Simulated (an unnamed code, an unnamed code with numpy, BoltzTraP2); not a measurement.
## NaLiH2 (invented, CuAu-ordered zincblende type): electron mobility, acoustic against temperature, fitted and tested on a withheld row

System: NaLiH2 (invented, CuAu-ordered zincblende type), 1 Li, 1 Na and 2 H in the cell, space group P-4m2. Cell as run: a = 3.374, b = 3.374, c = 4.756 Å, angles 90.0, 90.0, 90.0°, 4 atoms. From the study “NaLiH2 (invented, CuAu-ordered zincblende type): polar coupling, polarons and model mobilities”.

Method: DFT PBE, scalar-relativistic, plane waves, PAW (unnamed code). Settings shared by all rows: cutoff 420 eV. The relaxation-time mobilities include in-scattering, computed again from the inputs after a first pass without it. The continuum model cannot tell whether a carrier traps itself on a few atoms, as holes do in many halides and oxides. Two models stand side by side: the polaron model dresses the carrier and counts polar modes alone, while the relaxation-time model keeps the bare mass and adds acoustic and impurity scattering, so their mobilities need not agree. Hellwarth's formula also reads low where kT is well under the phonon energy, by about 3kT/2ħω. These are closed-form models on parabolic, isotropic bands, good for trends.

Models at n = N_ionised = 1e16 cm^-3; no intervalley or optical deformation scattering.

The table, with one value held back:

| temperature (K) | electron mobility, acoustic (cm²/Vs) |
| --- | --- |
| 100 | 4570 |
| 150 | 2490 |
| 200 | 1610 |
| 300 | 879 |
| 400 | 571 |
| 500 | 408 |
| 700 | ? |

**Question.** Choose a law, fit it, and give the withheld electron mobility, acoustic (temperature = 700 K).

**Law.** Phonon-limited mobilities often follow a power of the temperature over a limited range, a straight line of ln μ against ln T. Only rows from 200 K up are used. In symbols, ln μ = c0 + c1 ln T, with electron mobility, acoustic in cm²/Vs.

**Fit.** Least squares on 4 rows: the means are 5.80205 for ln T and 6.63038 for ln μ; the sums about the means are Sxx = 0.469506 and Sxy = -0.70323. So c1 = Sxy/Sxx = -1.4978 and c0 = 6.63038 − c1 × 5.80205 = 15.321.

| temperature (K) | ln T | ln μ | computed | fit | computed − fit |
| --- | --- | --- | --- | --- | --- |
| 200 | 5.2983 | 7.3840 | 1610 | 1612.0 | -2.0 |
| 300 | 5.7038 | 6.7788 | 879 | 878.2 | 0.8 |
| 400 | 5.9915 | 6.3474 | 571 | 570.7 | 0.3 |
| 500 | 6.2146 | 6.0113 | 408 | 408.6 | -0.6 |

The exponent is c1 = -1.5, so μ goes as T^-1.5 over this range. This recovers the T^(−3/2) law that the deformation-potential formula has built in.

**Prediction.** At temperature = 700 K, ln T = 6.5511, the fit gives ln μ = 5.5088, so the law predicts 246.8 cm²/Vs. The computed value is 247 cm²/Vs, within one unit of its last digit of the prediction. The row lies beyond the fitted rows, so this is an extrapolation.

Measured cost of this study's runs, whether or not they are used above (PBE, NaLiH2, 4 atoms), all on 2 threads of Arm Neoverse V2, shared host:

| program | run | k-mesh | cutoff | dense mesh | runs | wall time |
| --- | --- | --- | --- | --- | --- | --- |
| unnamed code | SCF | 6×6×4 | 420 eV | – | 4 | 0.71 to 1.4 s each |
| unnamed code | cell relaxation | 6×6×6 | 420 eV | – | 1 | 7.1 s |
| unnamed code | cell relaxation | 8×8×6 | 420 eV | – | 2 | 2.9 to 9.4 s each |
| unnamed code | SCF, dense-mesh levels and bands, from a saved state | 8×8×6 | 420 eV | 18×18×12 | 1 | 9.2 s |
| unnamed code | SCF and states at listed k-points, from a saved state | 8×8×6 | 420 eV | – | 3 | 2.2 to 4.5 s each |
| BoltzTraP2 | BoltzTraP2 interpolation and integration | – | – | 18×18×12 | 1 | 5 s |
| unnamed code | relaxation of atoms and states at listed k-points | 6×6×4 | 420 eV | – | 6 | 2.6 to 5 s each |
| unnamed code | DFPT phonons | 8×8×6 | 420 eV | – | 1 | 33 s |

[Hosts, paths, dates, database ids (printed as entryN), source tags and the programs' standing remarks are cut or masked in the printed files.]
